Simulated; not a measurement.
**Structural relaxation of TaN, the end x = 1 of the rock-salt TiN-TaN line (64 atoms)**

Aim: bring TaN, the end x = 1 of the rock-salt TiN-TaN line (64 atoms) to a nearby minimum of the energy and see what moves.

Calculated with an electronic-structure code; Kohn-Sham DFT, PBE, PAW (set soft_2), plane waves.

## Step 1: Starting point

The cell holds 64 atoms: 32 Ta and 32 N. Cell: a = 8.840 Å, b = 8.840 Å, c = 8.840 Å, α = 90.0°, β = 90.0°, γ = 90.0°. It derives from TaN. Rock-salt TiN-TaN: 64 atoms, 32 of 32 Ti sites given to Ta at random, cell and internal coordinates interpolated linearly between the end members (Vegard's rule); not relaxed, displaced by a Gaussian of 0.02 Å. Lattice constants are starting values near those of PBE.

Structure file:

```xyz
64
Lattice="8.8400 0.0000 0.0000 0.0000 8.8400 0.0000 0.0000 0.0000 8.8400" Properties=species:S:1:pos:R:3 pbc="T T T"
Ta    0.0324    8.8278    8.8295
N     2.1885    0.0173    8.7939
Ta    0.0349    2.1948    2.2164
N     2.2050    2.2393    2.1688
Ta    2.2035    8.8323    2.2327
N     8.8180    8.8366    2.1924
Ta    2.2109    2.2217    8.8180
N     0.0229    2.2280    0.0101
Ta    0.0180    8.8263    4.4175
N     2.1913    8.8346    4.4306
Ta    8.8262    2.2020    6.6163
N     2.1931    2.1966    6.6297
Ta    2.1876    0.0047    6.6632
N     0.0149    8.8362    6.6122
Ta    2.1951    2.2439    4.4210
N     8.8273    2.2138    4.4620
Ta    0.0024    4.4324    0.0060
N     2.2029    4.3972    8.8330
Ta    8.8358    6.6418    2.2268
N     2.2287    6.6357    2.2277
Ta    2.1949    4.4450    2.2203
N     8.8341    4.4298    2.2085
Ta    2.2326    6.6604    0.0437
N     8.8121    6.6011    8.8299
Ta    0.0032    4.4375    4.4263
N     2.1695    4.4139    4.4365
Ta    0.0046    6.6452    6.6256
N     2.2060    6.6337    6.6382
Ta    2.2140    4.4224    6.6166
N     0.0075    4.4225    6.6526
Ta    2.2340    6.6337    4.4125
N     8.8272    6.6385    4.4215
Ta    4.4131    0.0009    8.8276
N     6.6440    8.8311    0.0245
Ta    4.4280    2.2218    2.1881
N     6.6334    2.2249    2.1909
Ta    6.6247    0.0006    2.1825
N     4.4263    0.0169    2.1929
Ta    6.6370    2.1837    8.8392
N     4.3876    2.2325    0.0082
Ta    4.4195    8.8245    4.4455
N     6.6693    8.8029    4.4448
Ta    4.4525    2.2167    6.6060
N     6.6472    2.2064    6.6179
Ta    6.6054    0.0111    6.6458
N     4.4075    0.0104    6.6071
Ta    6.6460    2.2110    4.4163
N     4.4180    2.2274    4.4350
Ta    4.4306    4.4227    0.0016
N     6.6424    4.4247    0.0136
Ta    4.4138    6.5813    2.2308
N     6.6738    6.6388    2.2080
Ta    6.6273    4.4176    2.2104
N     4.3975    4.4097    2.1900
Ta    6.6350    6.6241    0.0099
N     4.4165    6.6497    0.0042
Ta    4.4638    4.3821    4.4071
N     6.6480    4.4706    4.4150
Ta    4.4209    6.6255    6.6566
N     6.6243    6.6436    6.6236
Ta    6.6045    4.4263    6.6401
N     4.4459    4.4178    6.6176
Ta    6.6412    6.6348    4.4256
N     4.4185    6.6532    4.4274
```

Limits known from the start: The host structure and its lattice constant were typed by rule, without a check against the phase diagram. The levels lack spin–orbit coupling, which is large for the heavy elements here.

## Step 2: Single point at the start

The forces at the start show how far the geometry lies from a minimum of this functional.

input.yaml

```yaml
crystal:
  lattice:
    - [8.84, 0.0, 0.0]
    - [0.0, 8.84, 0.0]
    - [0.0, 0.0, 8.84]
  atoms:
    - { symbol: Ta, position: [0.00367, 0.99862, 0.99881] }
    - { symbol: "N", position: [0.24757, 0.00196, 0.99479] }
    - { symbol: Ta, position: [0.00395, 0.24828, 0.25072] }
    - { symbol: "N", position: [0.24944, 0.25331, 0.24534] }
    [... 54 atom lines left out ...]
    - { symbol: Ta, position: [0.5001, 0.74949, 0.75301] }
    - { symbol: "N", position: [0.74935, 0.75154, 0.74928] }
    - { symbol: Ta, position: [0.74712, 0.50071, 0.75114] }
    - { symbol: "N", position: [0.50293, 0.49975, 0.7486] }
    - { symbol: Ta, position: [0.75127, 0.75054, 0.50063] }
    - { symbol: "N", position: [0.49983, 0.75263, 0.50084] }
kpoints:
  mp_grid: { grid: [2, 2, 2] }
hamiltonian:
  xc: pbe
scf:
  occupations: { method: fermi_dirac, width: 0.1 }
output:
  forces: true
```

Started as:

```
> dft run input.yaml --threads 4 --pin off --max-ram 8192MiB --backend cpu --events-out ev --progress --plain --runs-dir out
```

Numbers of over 12 decimals in the logs are rounded to 6 here.

What it wrote:

```text
Engine: dft, aarch64-unknown-linux-gnu
Pseudopotentials: kind: paw
Pseudopotential: Ta, paw, valence charge 13, recommended cutoff 420 eV (normal), Ta.paw
Pseudopotential: N, paw, valence charge 5, recommended cutoff 420 eV (normal), N.paw
[... 5 lines on functional and potentials left out ...]
Crystal: 64 atoms, lattice volume = 690.807 Å³
Basis set: ecut = 420 eV, 13517 PW (Γ), exchange–correlation on 120×120×120 points (8 copies of the dense FFT grid, shifted against one another)
Bands: 352, of which v1, the nominal top of the filled ones, is band 288 counted from 1 (287 counted from 0)
Symmetry: 1 space group operations
Space group: P1 (ITA 1), of the structure as read, at distance tolerance 8.8e-5 Å
k-points: 8
[... 5 lines on functional and potentials left out ...]
Initial density: superposition of atomic densities (neutral atoms: chi_scale 0, normalization atom), corrected by the library's trained network
Initial wavefunctions: pseudopotential atomic-orbital guess
Functional: x = pbe(κ = 0.804, μ = 0.219515), c = pbe(β = 0.066725)
SCF iter   1: F=—  HF=-330171.183511 eV  |F-HF|=—  |Δ(HF+E_count)|=         —  Δρ=2.68e-3  dr2=3.93e-2  ethr=1.77e-3  ⟨swp⟩=5.8  Hψ=10584  notcnv=0
preconditioner: auto → Kerker (q_TF=auto, 2.647 Å⁻¹)  [metal: Δε(μ)=0.037 eV  Ē_g=9.470 eV  σ=0.100 eV  W_gap=0.09  n_scr=202 (ndim 8)  ℏωp=25.3 eV  f_vac=0.000  D(μ)=41.61/eV (n_scr^D=436)]
SCF iter   2: F=—  HF=-330171.177615 eV  |F-HF|=—  |Δ(HF+E_count)|=   5.90e-3  Δρ=1.44e-3  dr2=1.02e-2  ethr=6.82e-6  ⟨swp⟩=2.0  Hψ=5204  notcnv=0
SCF iter   3: F=—  HF=-330171.181119 eV  |F-HF|=—  |Δ(HF+E_count)|=   3.50e-3  Δρ=3.12e-4  dr2=6.97e-4  ethr=1.76e-6  ⟨swp⟩=2.0  Hψ=3635  notcnv=0
SCF iter   4: F=—  HF=-330171.181129 eV  |F-HF|=—  |Δ(HF+E_count)|=   9.99e-6  Δρ=7.85e-5  dr2=4.68e-5  ethr=1.21e-7  ⟨swp⟩=2.0  Hψ=3793  notcnv=0
SCF iter   5: F=—  HF=-330171.189257 eV  |F-HF|=—  |Δ(HF+E_count)|=   8.13e-3  Δρ=2.93e-5  dr2=5.80e-6  ethr=8.12e-9  ⟨swp⟩=2.2  Hψ=5269  notcnv=0
SCF iter   6: F=—  HF=-330171.189257 eV  |F-HF|=—  |Δ(HF+E_count)|=   2.98e-7  Δρ=5.29e-6  dr2=2.36e-7  ethr=1.01e-9  ⟨swp⟩=2.0  Hψ=4102  notcnv=0
SCF iter   7: F=-330171.189257 eV  HF=-330171.189257 eV  |F-HF|=9.37e-9  |Δ(HF+E_count)|=   4.12e-8  Δρ=1.31e-6  dr2=1.47e-8  ethr=1.74e-11  ⟨swp⟩=4.1  Hψ=8593  notcnv=0
SCF 1 converged in 7 iterations: F = -330171.189257 eV  dr2 = 1.47e-8
  greatest PAW one-centre occupation: 0.999 electrons in one spin orbital (limit 2), on the Ta atom at site 12 (counted from 0), in its partial waves of l = 0
SCF converged after 7 iterations
Free energy (F): -330171.189257 eV
Harris-Foulkes:  -330171.189257 eV  (|F-HF|=9.37e-9)
Internal energy: -330169.854179 eV  (E = F + TS)
E sigma→0 (E₀):  -330170.521718 eV
Entropy (-TS):   -1.335078 eV (-20.861 meV/atom)
Fermi energy:    21.464008 eV
--- Per-component energies (eV) ---
  E_band       = -1585.101639
  E_kinetic    = 16021.569602
  E_local      = -19033.159174  (includes V_loc(G=0)·N_el)
  E_nonlocal   = 1914.120039
  E_hartree    = 6396.865272
  E_xc         = -8958.150999
  E_vxc        = -9036.767023  (∫ρ·V_xc dr)
  E_paw        = -272776.696007  (= ΣΔE_a)
  E_vpaw       = -4244.602611  (= ΣTr[D̂ρ^β])
  E_aug_tail   = 0.005465  (compensation charges beyond the density's cutoff)
  E_ewald      = -53734.408377
  E_smearing   = -1.335078  (= −TS)
  E_closure    = 0.000000  (closes the sum)
  Σ components = -330171.189257   (vs F -330171.189257, Δ=0.00e0)
--- Forces (eV/Å), atoms counted from 1 ---
  atom   1  Ta    -0.20871440     0.14093954    -0.10649585
  atom   2  N      0.59467808    -0.06070732     0.79140507
  atom   3  Ta    -0.10277267    -0.03027135     0.28833635
  atom   4  N      0.37403625    -0.11958979     0.24872772
  atom   5  Ta    -0.21602332     0.19798771    -0.15724918
  atom   6  N      0.02181301     0.00393725     0.02777403
  atom   7  Ta    -0.15561938    -0.21282857    -0.15920993
  atom   8  N     -0.34972344    -0.31773590     0.12147340
  atom   9  Ta     0.05548566     0.15682656    -0.37762206
  atom  10  N      0.68658546     0.22703667    -0.07270269
  atom  11  Ta     0.23344350     0.06398237     0.56468713
  atom  12  N      0.41602955     0.10394088    -0.31287838
  atom  13  Ta     0.08235600    -0.09683058    -0.36421028
  atom  14  N     -0.47723914     0.11024498    -0.05626371
[...]
atom  63  Ta    -0.25231577    -0.00314033    -0.07280699
  atom  64  N      0.09795918    -0.38693278     0.11336538
  max |Σ_I F_I| component: 1.03e-5 eV/Å
```

The job ended after 40 s (4 threads of Arm Neoverse V1, shared host; peak memory 5.1 GiB; 2.7 min of CPU time).

Numbers from this run:

| Property | Result |
| --- | --- |
| free energy | -330171.1893 eV |
| free energy per atom | -5158.9248 eV/atom |
| SCF cycles | 7 |
| r.m.s. force component | 0.2499 eV/Å |
| longest force | 0.9918 eV/Å |
| Fermi energy | 21.46 eV |

The r.m.s. force component of 0.25 eV/Å sets the starting point.

Length of the force by element:

| element | coordination | atoms | mean length of the force (eV/Å) | spread | least | most |
| --- | --- | --- | --- | --- | --- | --- |
| N | all | 32 | 0.404 | 0.226 | 0.0355 | 0.992 |
| Ta | all | 32 | 0.371 | 0.151 | 0.125 | 0.732 |

## Step 3: Cell and atoms relaxed

The cell is relaxed with the atoms, since the starting lattice needn't suit this functional.

input.yaml: that of step 2 with these lines changed.

```diff
@@ -15 +15,5 @@
   forces: true
+relax:
+  f_tol: 0.04
+  max_steps: 150
+  cell: {}
```

What it wrote:

```text
[...]
Crystal: 64 atoms, lattice volume = 690.807 Å³
Basis set: ecut = 420 eV, 13517 PW (Γ), exchange–correlation on 120×120×120 points (8 copies of the dense FFT grid, shifted against one another)
Bands: 352, of which v1, the nominal top of the filled ones, is band 288 counted from 1 (287 counted from 0)
Symmetry: 1 space group operations
[...]
k-points: 8
[...]
SCF iter   1: F=—  HF=-330171.183511 eV  |F-HF|=—  |Δ(HF+E_count)|=         —  Δρ=2.68e-3  dr2=3.93e-2  ethr=1.77e-3  ⟨swp⟩=5.8  Hψ=10584  notcnv=0
[...]
SCF iter   7: F=-330171.189257 eV  HF=-330171.189257 eV  |F-HF|=9.31e-9  |Δ(HF+E_count)|=   4.12e-8  Δρ=1.31e-6  dr2=1.46e-8  ethr=1.74e-11  ⟨swp⟩=4.1  Hψ=8593  notcnv=0
SCF 1 converged in 7 iterations: F = -330171.189257 eV  dr2 = 1.46e-8
[...]
relax step   1: F+E_penalty+E_count = -330171.18925689 eV  Δ(F+E_penalty+E_count) = +0.000e0 eV  max|allowed force component| = 7.914e-1 eV/Å  Δτ_max = 0.0000 Å  P = +0.587 GPa  Ω = 690.807 Å³  (7 SCF iters, dr2 threshold 1.00e-7 eV, accepted)
[... from here on, the SCF cycles and remarks between the steps are left out ...]
relax step   2: F+E_penalty+E_count = -330171.90699080 eV  Δ(F+E_penalty+E_count) = -7.177e-1 eV  max|allowed force component| = 7.535e-1 eV/Å  Δτ_max = 0.0603 Å  P = -0.053 GPa  Ω = 691.446 Å³  energy of the carried Pulay correction = -2.032e-3 eV  (6 SCF iters, dr2 threshold 6.40e-6 eV, accepted)
relax step   3: F+E_penalty+E_count = -330174.74307657 eV  Δ(F+E_penalty+E_count) = -2.836e0 eV  max|allowed force component| = 7.630e-1 eV/Å  Δτ_max = 0.1108 Å  P = +0.497 GPa  Ω = 689.606 Å³  energy of the carried Pulay correction = +3.826e-3 eV  (7 SCF iters, dr2 threshold 6.40e-6 eV, accepted)
relax step   4: F+E_penalty+E_count = -330176.10476986 eV  Δ(F+E_penalty+E_count) = -1.362e0 eV  max|allowed force component| = 8.337e-1 eV/Å  Δτ_max = 0.1007 Å  P = +2.603 GPa  Ω = 686.829 Å³  energy of the carried Pulay correction = +1.270e-2 eV  (7 SCF iters, dr2 threshold 6.40e-6 eV, accepted)
relax step   5: F+E_penalty+E_count = -330176.64515889 eV  Δ(F+E_penalty+E_count) = -5.404e-1 eV  max|allowed force component| = 3.164e-1 eV/Å  Δτ_max = 0.0395 Å  P = -1.429 GPa  Ω = 694.367 Å³  energy of the carried Pulay correction = -1.130e-2 eV  (6 SCF iters, dr2 threshold 6.40e-6 eV, accepted)
relax step   6: F+E_penalty+E_count = -330176.73955427 eV  Δ(F+E_penalty+E_count) = -9.440e-2 eV  max|allowed force component| = 3.656e-1 eV/Å  Δτ_max = 0.0666 Å  P = -0.551 GPa  Ω = 692.485 Å³  energy of the carried Pulay correction = -5.334e-3 eV  (7 SCF iters, dr2 threshold 6.40e-6 eV, accepted)
relax step   7: F+E_penalty+E_count = -330176.90320217 eV  Δ(F+E_penalty+E_count) = -1.636e-1 eV  max|allowed force component| = 3.084e-1 eV/Å  Δτ_max = 0.0467 Å  P = +0.191 GPa  Ω = 691.180 Å³  energy of the carried Pulay correction = -1.186e-3 eV  (6 SCF iters, dr2 threshold 6.40e-6 eV, accepted)
relax step   8: F+E_penalty+E_count = -330177.63616543 eV  Δ(F+E_penalty+E_count) = -7.330e-1 eV  max|allowed force component| = 9.732e-2 eV/Å  Δτ_max = 0.0976 Å  P = +0.232 GPa  Ω = 691.770 Å³  energy of the carried Pulay correction = -3.063e-3 eV  (8 SCF iters, dr2 threshold 5.95e-6 eV, accepted)
relax step   9: F+E_penalty+E_count = -330176.11197665 eV  Δ(F+E_penalty+E_count) = +1.524e0 eV  max|allowed force component| = 8.817e-1 eV/Å  Δτ_max = 0.0906 Å  P = +2.162 GPa  Ω = 692.762 Å³  energy of the carried Pulay correction = -6.214e-3 eV  (7 SCF iters, dr2 threshold 5.52e-6 eV, rejected (line search))
relax step  10: F+E_penalty+E_count = -330177.66512316 eV  Δ(F+E_penalty+E_count) = -2.896e-2 eV  max|allowed force component| = 6.109e-2 eV/Å  Δτ_max = 0.0258 Å  P = -0.030 GPa  Ω = 692.893 Å³  energy of the carried Pulay correction = -6.631e-3 eV  (12 SCF iters, accepted)
relax step  11: F+E_penalty+E_count = -330177.67629962 eV  Δ(F+E_penalty+E_count) = -1.118e-2 eV  max|allowed force component| = 6.433e-2 eV/Å  Δτ_max = 0.0078 Å  P = -0.000 GPa  Ω = 694.130 Å³  energy of the carried Pulay correction = -1.055e-2 eV  (6 SCF iters, dr2 threshold 1.31e-6 eV, accepted)
relax step  12: F+E_penalty+E_count = -330177.68120685 eV  Δ(F+E_penalty+E_count) = -4.907e-3 eV  max|allowed force component| = 1.090e-1 eV/Å  Δτ_max = 0.0115 Å  P = +0.023 GPa  Ω = 695.774 Å³  energy of the carried Pulay correction = -1.576e-2 eV  (7 SCF iters, dr2 threshold 2.59e-7 eV, accepted)
relax step  13: F+E_penalty+E_count = -330177.69284404 eV  Δ(F+E_penalty+E_count) = -1.164e-2 eV  max|allowed force component| = 4.863e-2 eV/Å  Δτ_max = 0.0064 Å  P = +0.013 GPa  Ω = 695.098 Å³  energy of the carried Pulay correction = -1.362e-2 eV  (6 SCF iters, dr2 threshold 7.43e-7 eV, accepted)
relax step  14: F+E_penalty+E_count = -330177.69537930 eV  Δ(F+E_penalty+E_count) = -2.535e-3 eV  max|allowed force component| = 4.108e-2 eV/Å  Δτ_max = 0.0136 Å  P = -0.468 GPa  Ω = 697.104 Å³  energy of the carried Pulay correction = -1.996e-2 eV  (6 SCF iters, dr2 threshold 3.64e-7 eV, accepted)
relax step  15: F+E_penalty+E_count = -330177.70298905 eV  Δ(F+E_penalty+E_count) = -7.610e-3 eV  max|allowed force component| = 8.579e-3 eV/Å  Δτ_max = 0.0022 Å  P = +0.468 GPa  Ω = 695.138 Å³  energy of the carried Pulay correction = -1.374e-2 eV  (6 SCF iters, dr2 threshold 8.87e-7 eV, accepted)
relax step  16: F+E_penalty+E_count = -330177.70186869 eV  Δ(F+E_penalty+E_count) = +1.120e-3 eV  max|allowed force component| = 7.446e-3 eV/Å  Δτ_max = 0.0035 Å  P = -0.071 GPa  Ω = 696.002 Å³  energy of the carried Pulay correction = -1.648e-2 eV  (6 SCF iters, dr2 threshold 9.92e-7 eV, accepted)
relax step  17: F+E_penalty+E_count = -330177.70244150 eV  Δ(F+E_penalty+E_count) = -5.728e-4 eV  max|allowed force component| = 1.361e-3 eV/Å  Δτ_max = 0.0029 Å  P = +0.002 GPa  Ω = 695.995 Å³  energy of the carried Pulay correction = -1.645e-2 eV  (6 SCF iters, dr2 threshold 7.87e-8 eV, accepted)
relax step  18: F+E_penalty+E_count = -330177.77421020 eV  Δ(F+E_penalty+E_count) = -7.177e-2 eV  max|allowed force component| = 2.181e-3 eV/Å  Δτ_max = 0.0000 Å  P = +0.071 GPa  Ω = 695.995 Å³  stress off target by 4.00e-1 GPa  SCF on the basis re-selected at this cell (its energy is not comparable with the rows above)  (6 SCF iters)
relax step  19: F+E_penalty+E_count = -330177.77481525 eV  Δ(F+E_penalty+E_count) = -6.051e-4 eV  max|allowed force component| = 6.823e-3 eV/Å  Δτ_max = 0.0025 Å  P = -0.006 GPa  Ω = 696.522 Å³  energy of the carried Pulay correction = -1.161e-3 eV  (6 SCF iters, dr2 threshold 4.00e-7 eV, accepted)
relax step  20: F+E_penalty+E_count = -330177.77585500 eV  Δ(F+E_penalty+E_count) = -1.040e-3 eV  max|allowed force component| = 6.820e-3 eV/Å  Δτ_max = 0.0000 Å  P = -0.006 GPa  Ω = 696.522 Å³  stress off target by 8.53e-3 GPa  SCF on the basis re-selected at this cell (its energy is not comparable with the rows above)  (6 SCF iters)
[...]
SCF converged after 6 iterations
Free energy (F): -330177.775855 eV
[...]
Internal energy: -330176.704990 eV  (E = F + TS)
E sigma→0 (E₀):  -330177.240423 eV
Entropy (-TS):   -1.070865 eV (-16.732 meV/atom)
Fermi energy:    20.653503 eV
[...]
--- Forces (eV/Å), atoms counted from 1 ---
  atom   1  Ta     0.00570894    -0.00030807     0.00018900
  atom   2  N      0.00294108    -0.00019208    -0.00017316
  atom   3  Ta     0.00622866    -0.00058912    -0.00012742
  atom   4  N      0.00235978     0.00018984     0.00024035
  atom   5  Ta    -0.00603383     0.00070985    -0.00054250
  atom   6  N     -0.00233353     0.00021814     0.00014877
  atom   7  Ta    -0.00579032     0.00006161     0.00000341
  atom   8  N     -0.00269444    -0.00017161    -0.00012281
  atom   9  Ta     0.00681981    -0.00046943     0.00026465
  atom  10  N      0.00177725    -0.00026753    -0.00014155
  atom  11  Ta     0.00617347    -0.00059068     0.00024630
  atom  12  N      0.00251095     0.00018755     0.00004371
  atom  13  Ta    -0.00555392     0.00067710    -0.00000343
  atom  14  N     -0.00263436     0.00020284    -0.00014596
[...]
atom  63  Ta    -0.00624562     0.00001848     0.00001464
  atom  64  N     -0.00219704     0.00010612     0.00002063
  max |Σ_I F_I| component: 3.98e-6 eV/Å
--- Stress (GPa, compression-positive) ---
       -0.006426      -0.000675       0.000017
       -0.000675      -0.007023      -0.001935
        0.000017      -0.001935      -0.005629
  P = ⅓ Tr σ = -0.0064 GPa (-0.064 kbar)
--- Relaxed structure (18 steps of the walk, 17 accepted, 2 SCFs on fresh bases) ---
  F+E_penalty+E_count = -330177.77585500 eV   max|allowed force component| = 6.820e-3 eV/Å   (the final SCF, on the basis selected at the relaxed cell)
  cell:  # Å, volume = 696.5217 Å³
    - [9.342063, -0.000526218, 0.000317154]
    - [-0.000526218, 8.634684, 0.000103278]
    - [0.000317154, 0.000103278, 8.634664]
  atoms:
    - { symbol: Ta, position: [0.014301, 1.000342, 1.000079] }
    - { symbol: N, position: [0.272726, 0.000275941, 1.000111] }
    - { symbol: Ta, position: [0.014297, 0.250339, 0.250083] }
    - { symbol: N, position: [0.272757, 0.250270, 0.250106] }
[...]
- { symbol: N, position: [0.477607, 0.750322, 0.500079] }
```

Wall time 16 min (4 threads); peak memory 5.1 GiB; 64 min of CPU time.

Relaxation path:

| step | energy less that of the first step (eV) | largest force component (eV/Å) | pressure (GPa) | volume (Å³) |
| --- | --- | --- | --- | --- |
| 1 | 0.0000 | 0.7914 | 0.59 | 690.81 |
| 2 | -0.7177 | 0.7535 | -0.05 | 691.45 |
| 3 | -3.5538 | 0.7630 | 0.50 | 689.61 |
| 4 | -4.9155 | 0.8337 | 2.60 | 686.83 |
| 5 | -5.4559 | 0.3164 | -1.43 | 694.37 |
| 6 | -5.5503 | 0.3656 | -0.55 | 692.48 |
| 7 | -5.7139 | 0.3084 | 0.19 | 691.18 |
| 8 | -6.4469 | 0.0973 | 0.23 | 691.77 |
| 9 | -4.9227 | 0.8817 | 2.16 | 692.76 |
| 10 | -6.4759 | 0.0611 | -0.03 | 692.89 |
| 11 | -6.4870 | 0.0643 | 0.00 | 694.13 |
| 12 | -6.4919 | 0.1090 | 0.02 | 695.77 |
| 13 | -6.5036 | 0.0486 | 0.01 | 695.10 |
| 14 | -6.5061 | 0.0411 | -0.47 | 697.10 |
| 15 | -6.5137 | 0.0086 | 0.47 | 695.14 |
| 16 | -6.5126 | 0.0074 | -0.07 | 696.00 |
| 17 | -6.5132 | 0.0014 | 0.00 | 696.00 |
| 18* | -6.5850 | 0.0022 | 0.07 | 696.00 |
| 19 | -6.5856 | 0.0068 | -0.01 | 696.52 |
| 20* | -6.5866 | 0.0068 | -0.01 | 696.52 |

Relaxation steps marked * repeat the geometry before them on a plane-wave basis chosen anew for their cell, so energy and pressure can jump there. Relaxation step 9 was tried and not accepted.

| cell as run | before | after | change |
| --- | --- | --- | --- |
| a (Å) | 8.840 | 9.342 | +5.7 % |
| b (Å) | 8.840 | 8.635 | -2.3 % |
| c (Å) | 8.840 | 8.635 | -2.3 % |
| volume (Å³/atom) | 10.79 | 10.88 | +0.8 % |

The atoms that moved most (Å, as changes of fractional coordinates times the final cell):

| atom | dx | dy | dz | length |
| --- | --- | --- | --- | --- |
| N26 | 0.255 | 0.008 | -0.015 | 0.256 |
| N2 | 0.235 | -0.015 | 0.046 | 0.240 |
| N62 | -0.237 | 0.005 | 0.013 | 0.237 |
| N8 | -0.233 | -0.015 | -0.009 | 0.234 |
| N10 | 0.233 | 0.008 | -0.009 | 0.233 |
| N12 | 0.230 | 0.015 | 0.001 | 0.231 |
| N14 | -0.225 | 0.007 | 0.018 | 0.226 |
| N4 | 0.218 | -0.026 | 0.041 | 0.223 |

The relaxation changed the energy by -103 meV/atom, and atoms moved by 0.17 Å r.m.s., 0.26 Å at most.

(Part 1 of 3 ends here.)

[Logs are printed without paths, hosts, clocks, repeated set-up lines and the standing remarks that a program may print on its own settings, such as how far it seeks lower states.]

[Hosts, paths, dates, database ids (printed as entryN), source tags and the programs' standing remarks are cut or masked in the printed files.]
